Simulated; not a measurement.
**Relaxing random alloy of the zinc-blende GaP-GaAs line, x = 0.625 (64 atoms)**

How does random alloy of the zinc-blende GaP-GaAs line, x = 0.625 (64 atoms) relax, and what do bonds, charges and levels look like afterwards?

Program: an electronic-structure code. Level of theory: Kohn-Sham DFT, PBE, PAW (set soft_2), plane waves. Results are calculated unless marked as measured.

## Step 1: Set-up

The cell holds 64 atoms: 32 Ga, 20 As and 12 P. Cell: a = 11.320 Å, b = 11.320 Å, c = 11.320 Å, α = 90.0°, β = 90.0°, γ = 90.0°. It derives from GaP (zinc-blende GaP-GaAs) and GaAs, repeated 2×2×2. Zinc-blende GaP-GaAs: 64 atoms, 20 of 32 P sites given to As at random, cell and internal coordinates interpolated linearly between the end members (Vegard's rule); not relaxed, displaced by a Gaussian of 0.02 Å. Lattice constants are starting values near those of PBE.

What the set-up can't give: The host structure and its lattice constant were typed by rule, without a check against the phase diagram. Only the Γ point is sampled in the main run, in a cell whose shortest periodic width is 11 Å.

## Step 2: Single point at the start

The forces at the start show how far the geometry lies from a minimum of this functional.

input.yaml

```yaml
crystal:
  lattice:
    - [11.32, 0.0, 0.0]
    - [0.0, 11.32, 0.0]
    - [0.0, 0.0, 11.32]
  atoms:
    - { symbol: Ga, position: [0.99926, 0.9999, 0.99623] }
    - { symbol: As, position: [0.1279, 0.12183, 0.12351] }
    - { symbol: Ga, position: [0.00089, 0.2478, 0.24813] }
    - { symbol: As, position: [0.12339, 0.37597, 0.37905] }
    - { symbol: Ga, position: [0.25007, 0.99802, 0.25095] }
    - { symbol: As, position: [0.37395, 0.12497, 0.37708] }
    - { symbol: Ga, position: [0.24868, 0.25002, 0.99845] }
    - { symbol: As, position: [0.37472, 0.37545, 0.12325] }
    - { symbol: Ga, position: [0.9994, 0.99958, 0.49887] }
    - { symbol: As, position: [0.1229, 0.12249, 0.62473] }
    - { symbol: Ga, position: [0.99952, 0.25394, 0.7457] }
    - { symbol: As, position: [0.1252, 0.37565, 0.8774] }
    - { symbol: Ga, position: [0.25089, 0.99851, 0.75] }
    - { symbol: P, position: [0.37596, 0.12445, 0.87636] }
    - { symbol: Ga, position: [0.2467, 0.25306, 0.50259] }
    - { symbol: P, position: [0.37441, 0.37608, 0.62508] }
    - { symbol: Ga, position: [0.99854, 0.50015, 0.00177] }
    - { symbol: P, position: [0.12433, 0.62434, 0.12487] }
    - { symbol: Ga, position: [0.00077, 0.75226, 0.24888] }
    - { symbol: P, position: [0.1259, 0.87538, 0.37172] }
    - { symbol: Ga, position: [0.24926, 0.49977, 0.24993] }
    - { symbol: As, position: [0.37558, 0.6214, 0.37508] }
    - { symbol: Ga, position: [0.2488, 0.74746, 0.00093] }
    - { symbol: P, position: [0.3763, 0.87385, 0.12649] }
    - { symbol: Ga, position: [0.99933, 0.50012, 0.49806] }
    - { symbol: As, position: [0.1278, 0.6203, 0.62484] }
    - { symbol: Ga, position: [0.00123, 0.74641, 0.74967] }
    - { symbol: As, position: [0.12486, 0.87646, 0.87721] }
    - { symbol: Ga, position: [0.24929, 0.49755, 0.75242] }
    - { symbol: P, position: [0.37715, 0.62418, 0.87562] }
    - { symbol: Ga, position: [0.25067, 0.751, 0.50036] }
    - { symbol: P, position: [0.37749, 0.87193, 0.62684] }
    - { symbol: Ga, position: [0.50067, 0.99962, 0.00207] }
    - { symbol: P, position: [0.62086, 0.12705, 0.12568] }
    - { symbol: Ga, position: [0.498, 0.25077, 0.24946] }
    - { symbol: As, position: [0.62957, 0.37824, 0.37578] }
    - { symbol: Ga, position: [0.74873, 0.99897, 0.24943] }
    - { symbol: P, position: [0.87401, 0.12341, 0.37396] }
    - { symbol: Ga, position: [0.74951, 0.24909, 0.99877] }
    - { symbol: As, position: [0.87336, 0.37951, 0.1224] }
    - { symbol: Ga, position: [0.4982, 0.00076, 0.49943] }
    - { symbol: P, position: [0.62575, 0.12641, 0.62723] }
    - { symbol: Ga, position: [0.50133, 0.24824, 0.75196] }
    - { symbol: As, position: [0.62188, 0.3748, 0.87412] }
    - { symbol: Ga, position: [0.74813, 0.00105, 0.74968] }
    - { symbol: As, position: [0.8768, 0.12238, 0.8765] }
    - { symbol: Ga, position: [0.75088, 0.25022, 0.49749] }
    - { symbol: As, position: [0.87456, 0.37227, 0.62132] }
    - { symbol: Ga, position: [0.50579, 0.50172, 0.00317] }
    - { symbol: As, position: [0.62424, 0.62623, 0.12623] }
    - { symbol: Ga, position: [0.50106, 0.75001, 0.2496] }
    - { symbol: As, position: [0.62134, 0.87608, 0.37575] }
    - { symbol: Ga, position: [0.75198, 0.49952, 0.25308] }
    - { symbol: As, position: [0.87421, 0.62278, 0.37666] }
    - { symbol: Ga, position: [0.74917, 0.74778, 0.00022] }
    - { symbol: As, position: [0.87634, 0.87543, 0.12588] }
    - { symbol: Ga, position: [0.50726, 0.50145, 0.50271] }
    - { symbol: P, position: [0.62149, 0.62564, 0.62637] }
    - { symbol: Ga, position: [0.49936, 0.74845, 0.7507] }
    - { symbol: P, position: [0.62444, 0.87395, 0.87703] }
    - { symbol: Ga, position: [0.75236, 0.50053, 0.7492] }
    - { symbol: As, position: [0.87591, 0.62647, 0.87611] }
    - { symbol: Ga, position: [0.74743, 0.7494, 0.50063] }
    - { symbol: As, position: [0.8761, 0.8767, 0.62634] }
kpoints:
  mp_grid: { grid: [1, 1, 1] }
hamiltonian:
  xc: pbe
scf:
  occupations: { method: fermi_dirac, width: 0.025 }
output:
  forces: true
```

Run with:

```sh
$ dft run input.yaml --threads 4 --pin off --max-ram 8192MiB --backend cpu --events-out ev --progress --plain --runs-dir out
```

Numbers of over 12 decimals in the logs are rounded to 6 here.

What it wrote:

```text
Engine: dft, x86_64-unknown-linux-gnu
Pseudopotentials: kind: paw
Pseudopotential: Ga, paw, valence charge 13, recommended cutoff 420 eV (normal), Ga.paw
Pseudopotential: As, paw, valence charge 15, recommended cutoff 420 eV (normal), As.paw
Pseudopotential: P, paw, valence charge 5, recommended cutoff 420 eV (normal), P.paw
Functional definition: PBE
  parameter kappa = 0.804
  parameter beta = 0.066725
  exchange = pbe_x(kappa = kappa, mu = beta*pi^2/3)
  correlation = pbe_c(beta = beta)
Crystal: 64 atoms, lattice volume = 1450.572 Å³
Basis set: ecut = 420 eV, 28353 PW (Γ), exchange–correlation on 160×160×160 points (8 copies of the dense FFT grid, shifted against one another)
Bands: 452, of which v1, the nominal top of the filled ones, is band 388 counted from 1 (387 counted from 0)
Symmetry: 1 space group operations
Space group: P1 (ITA 1), of the structure as read, at distance tolerance 1.1e-4 Å
k-points: 1
Non-local potential: Ga, projectors of the file, l = 0: 2, l = 1: 2, l = 2: 3, l = 3: 1
Non-local potential: As, projectors of the file, l = 0: 2, l = 1: 2, l = 2: 3, l = 3: 1
Non-local potential: P, projectors of the file, l = 0: 2, l = 1: 2, l = 2: 2
PAW form: soft (Blöchl's): semilocal exchange-correlation on the pseudo side does not see the compensation charge
PAW one-centre angular grid: Ga, 590 points (default); XC on 64 Gauss nodes
PAW one-centre angular grid: As, 590 points (default); XC on 64 Gauss nodes
PAW one-centre angular grid: P, 110 points (default); XC on 64 Gauss nodes
Initial density: superposition of atomic densities (neutral atoms: chi_scale 0, normalization atom), corrected by the library's trained network
Initial wavefunctions: pseudopotential atomic-orbital guess
Functional: x = pbe(κ = 0.804, μ = 0.219515), c = pbe(β = 0.066725)
SCF iter   1: F=—  HF=-227264.857778 eV  |F-HF|=—  |Δ(HF+E_count)|=         —  Δρ=1.90e-3  dr2=3.55e-2  ethr=1.77e-3  ⟨swp⟩=7.0  Hψ=1766  notcnv=0  defer=2
preconditioner: auto → Resta (q_TF=auto, 2.458 Å⁻¹)  ε∞=3.9  [insulator: Δε(μ)=0.619 eV  Ē_g=13.765 eV  σ=0.025 eV  W_gap=1.00  n_scr=364 (ndim 8)  ℏωp=23.4 eV  f_vac=0.065  D(μ)=0.00/eV (n_scr^D=0)  ε∞_Penn≈3.9]
SCF iter   2: F=—  HF=-227264.809425 eV  |F-HF|=—  |Δ(HF+E_count)|=   4.84e-2  Δρ=7.51e-4  dr2=7.88e-3  ethr=4.57e-6  ⟨swp⟩=3.0  Hψ=971  notcnv=0  defer=44
SCF iter   3: F=—  HF=-227264.810146 eV  |F-HF|=—  |Δ(HF+E_count)|=   7.20e-4  Δρ=4.95e-4  dr2=1.83e-3  ethr=1.02e-6  ⟨swp⟩=2.0  Hψ=781  notcnv=0  defer=42
automatic band count: iteration 3 solves 450 bands in place of 452: the levels show a gap, and the empty bands left out lie too high to hold charge; the band table lists the bands solved (type scf.n_extra_bands for more)
SCF iter   4: F=—  HF=-227264.808831 eV  |F-HF|=—  |Δ(HF+E_count)|=   1.32e-3  Δρ=1.55e-4  dr2=2.67e-4  ethr=2.36e-7  ⟨swp⟩=2.0  Hψ=681  notcnv=0  defer=42
SCF iter   5: F=—  HF=-227264.808929 eV  |F-HF|=—  |Δ(HF+E_count)|=   9.82e-5  Δρ=3.79e-5  dr2=2.31e-5  ethr=3.45e-8  ⟨swp⟩=2.0  Hψ=781  notcnv=0  defer=42
SCF iter   6: F=—  HF=-227264.808145 eV  |F-HF|=—  |Δ(HF+E_count)|=   7.84e-4  Δρ=2.76e-5  dr2=7.81e-6  ethr=2.98e-9  ⟨swp⟩=3.0  Hψ=784  notcnv=0  defer=42
SCF iter   7: F=—  HF=-227264.808150 eV  |F-HF|=—  |Δ(HF+E_count)|=   4.46e-6  Δρ=7.08e-6  dr2=7.72e-7  ethr=1.01e-9  ⟨swp⟩=2.0  Hψ=681  notcnv=0  defer=42
SCF iter   8: F=—  HF=-227264.808151 eV  |F-HF|=—  |Δ(HF+E_count)|=   1.28e-6  Δρ=2.58e-6  dr2=1.82e-7  ethr=9.94e-11  ⟨swp⟩=3.0  Hψ=829  notcnv=0  defer=42
SCF iter   9: F=-227264.808151 eV  HF=-227264.808151 eV  |F-HF|=8.91e-9  |Δ(HF+E_count)|=   1.16e-8  Δρ=1.00e-6  dr2=1.12e-8  ethr=1.29e-11  ⟨swp⟩=4.0  Hψ=1513  notcnv=0
SCF 1 converged in 9 iterations: F = -227264.808151 eV  dr2 = 1.12e-8
  greatest PAW one-centre occupation: 0.999 electrons in one spin orbital (limit 2), on the As atom at site 47 (counted from 0), in its partial waves of l = 2
SCF converged after 9 iterations
Free energy (F): -227264.808151 eV
Harris-Foulkes:  -227264.808151 eV  (|F-HF|=8.91e-9)
Internal energy: -227264.808142 eV  (E = F + TS)
E sigma→0 (E₀):  -227264.808147 eV
Entropy (-TS):   -0.000008 eV (-0.000 meV/atom)
Fermi energy:    7.624569 eV
--- Per-component energies (eV) ---
  E_band       = -7331.050197
  E_kinetic    = 6599.285292
  E_local      = -112362.375777  (includes V_loc(G=0)·N_el)
  E_nonlocal   = 604.196222
  E_hartree    = 55324.212537
  E_xc         = -4515.437474
  E_vxc        = -4148.516809  (∫ρ·V_xc dr)
  E_paw        = -107215.690101  (= ΣΔE_a)
  E_vpaw       = -8672.041574  (= ΣTr[D̂ρ^β])
  E_aug_tail   = -0.003876  (compensation charges beyond the density's cutoff)
  E_ewald      = -65698.994966
  E_smearing   = -0.000008  (= −TS)
  E_closure    = 0.000000  (closes the sum)
  Σ components = -227264.808151   (vs F -227264.808151, Δ=0.00e0)
--- Forces (eV/Å), atoms counted from 1 ---
  atom   1  Ga     0.15201703    -0.08391348     0.56456318
  atom   2  As    -0.25802143     0.11975006     0.02381357
  atom   3  Ga    -0.35970230    -0.07614696     0.30200028
  atom   4  As     0.00706642    -0.17160127    -0.70997121
  atom   5  Ga     0.26741898    -0.54560633    -0.09781949
  atom   6  As    -0.18473490     0.25188632    -0.05566910
  atom   7  Ga     0.58997178    -0.45935171    -0.17285510
  atom   8  As    -0.03283905     0.07109561     0.01224952
  atom   9  Ga    -0.02077953    -0.07455792    -0.79564169
  atom  10  As     0.24534294     0.20338209     0.06426843
  atom  11  Ga     0.09613137    -0.43842173     0.51400049
  atom  12  As    -0.29720213    -0.06320596    -0.21712578
  atom  13  Ga     0.71094241     0.03836975     0.06481321
  atom  14  P     -0.06141091    -0.08958825    -0.14106805
[...]
atom  63  Ga    -0.18822752    -0.11593790     0.39760798
  atom  64  As    -0.20203441    -0.36999797    -0.13791702
  max |Σ_I F_I| component: 2.35e-6 eV/Å
```

Run time: 48 s. Hardware: 4 threads of Intel Xeon at 2.50GHz (Skylake/Cascade Lake), shared host; peak memory 2.1 GiB; 1.8 min of CPU time.

The column dr2 measures how far the density is from self-consistency, as an energy; F and HF (Harris–Foulkes) agree once it is small.

Numbers from this run:

```yaml
free_energy: -227264.8082 eV
free_energy_per_atom: -3551.0126 eV/atom
scf_cycles: 9
r_m_s_force_component: 0.3348 eV/Å
longest_force: 1.051 eV/Å
fermi_energy: 7.625 eV
```

The r.m.s. force component of 0.33 eV/Å sets the starting point.

Length of the force by element:

```csv
element,coordination,atoms,mean length of the force (eV/Å),spread,least,most
As,all,20,0.479,0.190,0.0793,0.792
Ga,all,32,0.646,0.218,0.174,1.05
P,all,12,0.300,0.147,0.103,0.594
```

## Step 3: Cell and atoms relaxed

The cell is relaxed with the atoms, since the starting lattice needn't suit this functional.

Edit input.yaml of step 2 so:

```diff
@@ -15 +15,5 @@
   forces: true
+relax:
+  f_tol: 0.04
+  max_steps: 150
+  cell: {}
```

What it wrote:

```text
[...]
Crystal: 64 atoms, lattice volume = 1450.572 Å³
Basis set: ecut = 420 eV, 28353 PW (Γ), exchange–correlation on 160×160×160 points (8 copies of the dense FFT grid, shifted against one another)
Bands: 466, of which v1, the nominal top of the filled ones, is band 388 counted from 1 (387 counted from 0)
Symmetry: 1 space group operations
[...]
k-points: 1
[...]
SCF iter   1: F=—  HF=-227264.855578 eV  |F-HF|=—  |Δ(HF+E_count)|=         —  Δρ=1.90e-3  dr2=3.64e-2  ethr=1.77e-3  ⟨swp⟩=7.0  Hψ=1862  notcnv=0  defer=6
[...]
SCF iter   9: F=-227264.808151 eV  HF=-227264.808151 eV  |F-HF|=5.68e-9  |Δ(HF+E_count)|=   7.48e-9  Δρ=9.87e-7  dr2=1.08e-8  ethr=1.29e-11  ⟨swp⟩=4.0  Hψ=1532  notcnv=0
SCF 1 converged in 9 iterations: F = -227264.808151 eV  dr2 = 1.08e-8
[...]
relax step   1: F+E_penalty+E_count = -227264.80815084 eV  Δ(F+E_penalty+E_count) = +0.000e0 eV  max|allowed force component| = 1.024e0 eV/Å  Δτ_max = 0.0000 Å  P = +0.145 GPa  Ω = 1450.572 Å³  (9 SCF iters, dr2 threshold 1.00e-7 eV, accepted)
[...]
relax step   2: F+E_penalty+E_count = -227265.72603583 eV  Δ(F+E_penalty+E_count) = -9.179e-1 eV  max|allowed force component| = 2.154e-1 eV/Å  Δτ_max = 0.1142 Å  P = -0.056 GPa  Ω = 1450.513 Å³  energy of the carried Pulay correction = +1.251e-5 eV  (7 SCF iters, dr2 threshold 6.40e-6 eV, accepted)
[...]
relax step   3: F+E_penalty+E_count = -227265.77342417 eV  Δ(F+E_penalty+E_count) = -4.739e-2 eV  max|allowed force component| = 1.379e-2 eV/Å  Δτ_max = 0.0330 Å  P = -0.010 GPa  Ω = 1449.473 Å³  energy of the carried Pulay correction = +2.335e-4 eV  (6 SCF iters, dr2 threshold 2.90e-6 eV, accepted)
[...]
relax step   4: F+E_penalty+E_count = -227265.77342463 eV  Δ(F+E_penalty+E_count) = -4.582e-7 eV  max|allowed force component| = 1.377e-2 eV/Å  Δτ_max = 0.0000 Å  P = -0.010 GPa  Ω = 1449.473 Å³  stress off target by 2.47e-2 GPa  SCF on the basis re-selected at this cell (its energy is not comparable with the rows above)  (6 SCF iters)
basis re-selected at this cell: Δ(F+E_penalty+E_count) = -4.582e-7 eV, ΔP = +0.000 GPa vs the last step (what re-selecting the basis moved, of the pressure what is left beyond the Pulay correction that the steps carried, after the strain that the cell walked since its last selection, [...]
SCF converged after 6 iterations
Free energy (F): -227265.773425 eV
[...]
Internal energy: -227265.773414 eV  (E = F + TS)
E sigma→0 (E₀):  -227265.773419 eV
Entropy (-TS):   -0.000010 eV (-0.000 meV/atom)
Fermi energy:    7.641835 eV
[...]
--- Forces (eV/Å), atoms counted from 1 ---
  atom   1  Ga    -0.00121896    -0.00172913     0.01152253
  atom   2  As     0.00907450    -0.00685877    -0.00462396
  atom   3  Ga    -0.00164038     0.00505590     0.00229562
  atom   4  As     0.00304730     0.00298268     0.00510282
  atom   5  Ga    -0.00307600     0.00249572    -0.00016481
  atom   6  As     0.00284170    -0.00805234    -0.00373231
  atom   7  Ga     0.00407955     0.00955490     0.00501484
  atom   8  As    -0.00169235    -0.00460920    -0.00504931
  atom   9  Ga    -0.00565362    -0.00305590    -0.00255354
  atom  10  As     0.00611742    -0.00111683    -0.00105065
  atom  11  Ga    -0.00761926    -0.00170493     0.00019693
  atom  12  As     0.00733429    -0.00358409     0.00002374
  atom  13  Ga     0.00531551    -0.00227620    -0.00143897
  atom  14  P     -0.00274824    -0.00564176     0.00137080
[...]
atom  63  Ga     0.00454178     0.00519973     0.00609647
  atom  64  As    -0.00077227     0.00404338     0.00007688
  max |Σ_I F_I| component: 6.00e-7 eV/Å
--- Stress (GPa, compression-positive) ---
       -0.023255      -0.004023      -0.003406
       -0.004023      -0.001376      -0.001896
       -0.003406      -0.001896      -0.005569
  P = ⅓ Tr σ = -0.0101 GPa (-0.101 kbar)
--- Relaxed structure (3 steps of the walk, 3 accepted, 1 SCFs on fresh bases) ---
  F+E_penalty+E_count = -227265.77342463 eV   max|allowed force component| = 1.377e-2 eV/Å   (the final SCF, on the basis selected at the relaxed cell)
  cell:  # Å, volume = 1449.4732 Å³
    - [11.319930, 0.000245816, 0.000792934]
    - [0.000245816, 11.314708, 0.000143226]
    - [0.000792934, 0.000143226, 11.316786]
  atoms:
    - { symbol: Ga, position: [1.000412, 0.999221, 0.999368] }
    - { symbol: As, position: [0.126328, 0.122778, 0.126139] }
    - { symbol: Ga, position: [-0.00253723, 0.245754, 0.254216] }
    - { symbol: As, position: [0.125484, 0.374587, 0.375175] }
[...]
- { symbol: As, position: [0.872812, 0.875887, 0.624321] }
```

Run time: 3.7 min. Hardware: 4 threads; peak memory 2.2 GiB.

The steps of the relaxation:

```csv
step,energy less that of the first step (eV),largest force component (eV/Å),pressure (GPa),volume (Å³)
1,0.0000,1.0238,0.15,1450.57
2,-0.9179,0.2154,-0.06,1450.51
3,-0.9653,0.0138,-0.01,1449.47
4*,-0.9653,0.0138,-0.01,1449.47
```

Relaxation steps marked * repeat the geometry before them on a plane-wave basis chosen anew for their cell, so energy and pressure can jump there.

```csv
cell as run,before,after,change
a (Å),11.320,11.320,-0.0 %
b (Å),11.320,11.315,-0.0 %
c (Å),11.320,11.317,-0.0 %
volume (Å³/atom),22.67,22.65,-0.1 %
```

The atoms that moved most (Å, as changes of fractional coordinates times the final cell):

```
atom      dx      dy      dz  length
Ga49  -0.102   0.018  -0.084   0.133
Ga47  -0.019  -0.097   0.042   0.107
Ga29   0.097   0.038  -0.022   0.107
Ga57  -0.087  -0.018   0.043   0.099
Ga55  -0.037   0.081  -0.043   0.098
Ga41   0.019  -0.017   0.089   0.092
Ga15   0.088   0.010   0.004   0.088
As36  -0.057  -0.064   0.018   0.087
```

The relaxation changed the energy by -15.1 meV/atom, and atoms moved by 0.062 Å r.m.s., 0.13 Å at most.

## Step 4: Local order after relaxation

Bonds before and after, by the cutoffs listed below:

```csv
pair,bonds before,bonds after,mean before (Å),mean after (Å),spread before (Å),spread after (Å)
Ga-As,80,80,2.452,2.475,0.031,0.009
Ga-P,48,48,2.450,2.410,0.025,0.009
```

Density 4.70 g/cm³, 22.65 Å³ an atom.

Pair distribution functions g(r), in bins of 0.2 Å:

| r (Å) | total | Ga-Ga | Ga-As | Ga-P | As-As | As-P | P-P |
| --- | --- | --- | --- | --- | --- | --- | --- |
| 2.30 | 0.35 | 0.00 | 0.00 | 1.86 | 0.00 | 0.00 | 0.00 |
| 2.50 | 5.64 | 0.00 | 11.74 | 10.45 | 0.00 | 0.00 | 0.00 |
| 2.70 | 0.00 | 0.00 | 0.00 | 0.00 | 0.00 | 0.00 | 0.00 |
| 2.90 | 0.00 | 0.00 | 0.00 | 0.00 | 0.00 | 0.00 | 0.00 |
| 3.10 | 0.00 | 0.00 | 0.00 | 0.00 | 0.00 | 0.00 | 0.00 |
| 3.30 | 0.00 | 0.00 | 0.00 | 0.00 | 0.00 | 0.00 | 0.00 |
| 3.50 | 0.00 | 0.00 | 0.00 | 0.00 | 0.00 | 0.00 | 0.00 |
| 3.70 | 0.00 | 0.00 | 0.00 | 0.00 | 0.00 | 0.00 | 0.00 |
| 3.90 | 3.13 | 6.10 | 0.00 | 0.00 | 3.46 | 7.15 | 12.25 |
| 4.10 | 3.62 | 7.41 | 0.00 | 0.00 | 10.30 | 5.80 | 2.47 |
| 4.30 | 0.00 | 0.00 | 0.00 | 0.00 | 0.00 | 0.00 | 0.00 |
| 4.50 | 0.19 | 0.00 | 0.26 | 0.57 | 0.00 | 0.00 | 0.00 |
| 4.70 | 4.71 | 0.00 | 9.50 | 9.27 | 0.00 | 0.00 | 0.00 |
| 4.90 | 0.02 | 0.00 | 0.08 | 0.00 | 0.00 | 0.00 | 0.00 |
| 5.10 | 0.00 | 0.00 | 0.00 | 0.00 | 0.00 | 0.00 | 0.00 |
| 5.30 | 0.00 | 0.00 | 0.00 | 0.00 | 0.00 | 0.00 | 0.00 |
| 5.50 | 0.17 | 0.55 | 0.00 | 0.00 | 0.09 | 0.23 | 0.00 |
| 5.70 | 1.51 | 2.79 | 0.00 | 0.00 | 2.97 | 3.67 | 2.49 |
| 5.90 | 0.01 | 0.03 | 0.00 | 0.00 | 0.00 | 0.00 | 0.00 |
| 6.10 | 2.10 | 0.00 | 4.08 | 4.39 | 0.00 | 0.00 | 0.00 |
| 6.30 | 0.74 | 0.00 | 1.60 | 1.31 | 0.00 | 0.00 | 0.00 |
| 6.50 | 0.00 | 0.00 | 0.00 | 0.00 | 0.00 | 0.00 | 0.00 |
| 6.70 | 0.04 | 0.15 | 0.00 | 0.00 | 0.00 | 0.00 | 0.00 |
| 6.90 | 4.18 | 7.76 | 0.00 | 0.00 | 8.62 | 9.54 | 8.04 |
| 7.10 | 0.28 | 1.11 | 0.00 | 0.00 | 0.00 | 0.05 | 0.00 |
| 7.30 | 2.23 | 0.00 | 4.58 | 4.27 | 0.00 | 0.00 | 0.00 |
| 7.50 | 0.44 | 0.00 | 0.77 | 1.06 | 0.00 | 0.00 | 0.00 |
| 7.70 | 0.00 | 0.00 | 0.00 | 0.00 | 0.00 | 0.00 | 0.00 |

Bonds by pair of elements; cutoffs follow the first minimum of g(r), held within bounds set by covalent radii, and pairs that aren't listed don't count as bonded:

```csv
pair A-B,cutoff (Å),bonds,mean length (Å),spread (Å),shortest (Å),B about A,A about B
Ga-As,2.88,80,2.48,0.009,2.46,2.5,4
Ga-P,2.83,48,2.41,0.009,2.39,1.5,4
```

How many atoms have how many bonded neighbours:

| element | mean | 4 |
| --- | --- | --- |
| As | 4 | 20 |
| Ga | 4 | 32 |
| P | 4 | 12 |

Bond angles (no mean is given where the spread exceeds 20°):

| angle | count | mean (°) | spread (°) |
| --- | --- | --- | --- |
| Ga-As-Ga | 120 | 110 | 1.2 |
| As-Ga-P | 86 | 110 | 1 |
| As-Ga-As | 77 | 109 | 1.1 |
| Ga-P-Ga | 72 | 110 | 1 |
| P-Ga-P | 29 | 111 | 1.3 |

Rings of the network by King's shortest-path rule, up to 12 atoms, one path for each pair of neighbours; H, halogens, alkali and alkaline-earth atoms are left out, and the last column divides by all other atoms, bonded or not:

| ring size (atoms) | rings | per network atom |
| --- | --- | --- |
| 6 | 126 | 1.97 |

For some of the pairs, g(r) has its first main peak near 4.00 Å (Ga-Ga), 2.48 Å (Ga-As), 2.42 Å (Ga-P), 4.02 Å (As-As), 4.00 Å (As-P) and 3.97 Å (P-P). Counting bonds as in the table, all As atoms have 4, all Ga atoms have 4 and all P atoms have 4 bonded neighbours. The Ga-As-Ga angle averages 110° with a spread of 1.2°. All rings counted have 6 atoms.

[end of part 1 of 3]

[Logs are printed without paths, hosts, clocks, repeated set-up lines and the standing remarks that a program may print on its own settings, such as how far it seeks lower states.]

[Hosts, paths, dates, database ids (printed as entryN), source tags and the programs' standing remarks are cut or masked in the printed files.]
